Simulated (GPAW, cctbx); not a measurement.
# By hand: from a DFT structure factor to an extinction distance in CsCaF3

CsCaF3, Pm-3m (no. 221), a = 4.5583 Å, b = 4.5583 Å, c = 4.5583 Å, α = 90.00°, β = 90.00°, γ = 90.00°.

| atom | mult. | x | y | z |
| --- | --- | --- | --- | --- |
| Cs1 | 1 | 0 | 0 | 0 |
| Ca1 | 1 | 1/2 | 1/2 | 1/2 |
| F1 | 3 | 0 | 1/2 | 1/2 |

The structure was built from the perovskite structure type, with a starting volume within about 10 % of a database entry's, and then relaxed; it need not be the stable form.

A DFT run (GPAW, PBE, 550 eV, 4×4×4 k-points, Fermi–Dirac width 0.05 eV) gives the static X-ray structure factor of 010 as 24.440 e for the conventional cell; superposed free atoms give 24.826 e. **Problem.** Find the Fourier component V of the crystal potential and the two-beam extinction distance at 300 kV in both cases, then the holographic phase shift per nanometre.

**1. Geometry**

The cell volume is Ω = 94.71 Å³ and d(010) = 4.5583 Å, so g = 1/d = 0.2194 Å⁻¹.

**2. The nuclei**

Electrons feel nuclei as well as electrons, so the nuclear charges are summed with the same phases.

Phase sums Σ exp(2πi h·x), turned so that the total is real and positive: Cs +1.000, Ca -1.000, F -1.000. Then F_Z = 55 × (+1.000) + 20 × (-1.000) + 9 × (-1.000) = 26.00 e. The electron term has the same sign for this reflection.

**3. Mott–Bethe**

Poisson's equation, term by term, gives V = (e/4πε₀)(F_Z − F)/(πΩg²), with e/4πε₀ = 14.3996 V Å.

The prefactor is 14.3996 × 4.5583²/(π × 94.71) = 1.00556 V per electron. Free atoms: (26.00 − 24.826) × 1.00556 = 1.181 V. Crystal: (26.00 − 24.440) × 1.00556 = 1.569 V. F changes by -1.55 % and V by +32.9 %: the same 0.39 e is measured against F_Z − F = 1.2 e in place of F = 24.8 e.

**4. Extinction distance**

In the two-beam case ξ = 1/(λU) with U = 2γm₀eV/h², that is ξ = 150.41 V Å²/(γλV).

At 300 kV, λ = 0.01969 Å and γ = 1.5871. Free atoms: ξ = 4078 Å. Crystal: ξ = 3069 Å. The thickness fringes go as sin²(πt/ξ), so the two patterns slip by a quarter of a period when t|1/ξ₁ − 1/ξ₀| = 1/4, at t ≈ 310 nm. Thermal motion, absorption and many-beam coupling, left out here, change a real pattern.

**5. Phase shift**

A slab run (normal [001], unrelaxed) gives a mean inner potential of 10.45 V; free atoms give 15.46 V. The phase shift is φ = C_E V₀ t, with C_E = (2π/λE)(E + m₀c²)/(E + 2m₀c²).

C_E = 6.526 × 10⁻³ rad/(V nm). The shift is 0.0682 rad/nm in the crystal and 0.1009 rad/nm for free atoms. A sample 50 nm thick gives φ = 3.41 rad; read with the free-atom value it would seem 33.8 nm thick.

**6. Answer**

V(010) is 1.57 V against 1.18 V, and ξ is 3069 against 4078 Å. The phase shift is 0.068 rad/nm, and free atoms would misjudge a thickness by -32 %. Limits: static atoms, two beams.

Measured cost of this study's runs, whether or not they are used above (CsCaF3), on shared hosts:

| program | run | level | atoms | k-mesh | cutoff | hardware | wall time |
| --- | --- | --- | --- | --- | --- | --- | --- |
| GPAW | relaxation | PBE | 5 | 3×3×3 | 900 eV | 4 MPI ranks of AMD EPYC 9B45 (Zen 5) | 15 s |
| GPAW | SCF and density | PBE | 5 | 4×4×4 | 550 eV | 4 MPI ranks of AMD EPYC 9B45 (Zen 5) | 4.5 s |
| cctbx | structure factors | – | – | – | – | 1 thread of AMD EPYC 9B45 (Zen 5) | 0.75 s |
| GPAW | slab of the crystal | PBE | – | 4×4×1 | 550 eV | 4 MPI ranks of AMD EPYC 9B45 (Zen 5) | 12 s |

Each time is that of one step. Some steps read the files of earlier runs, which need not all be listed here.
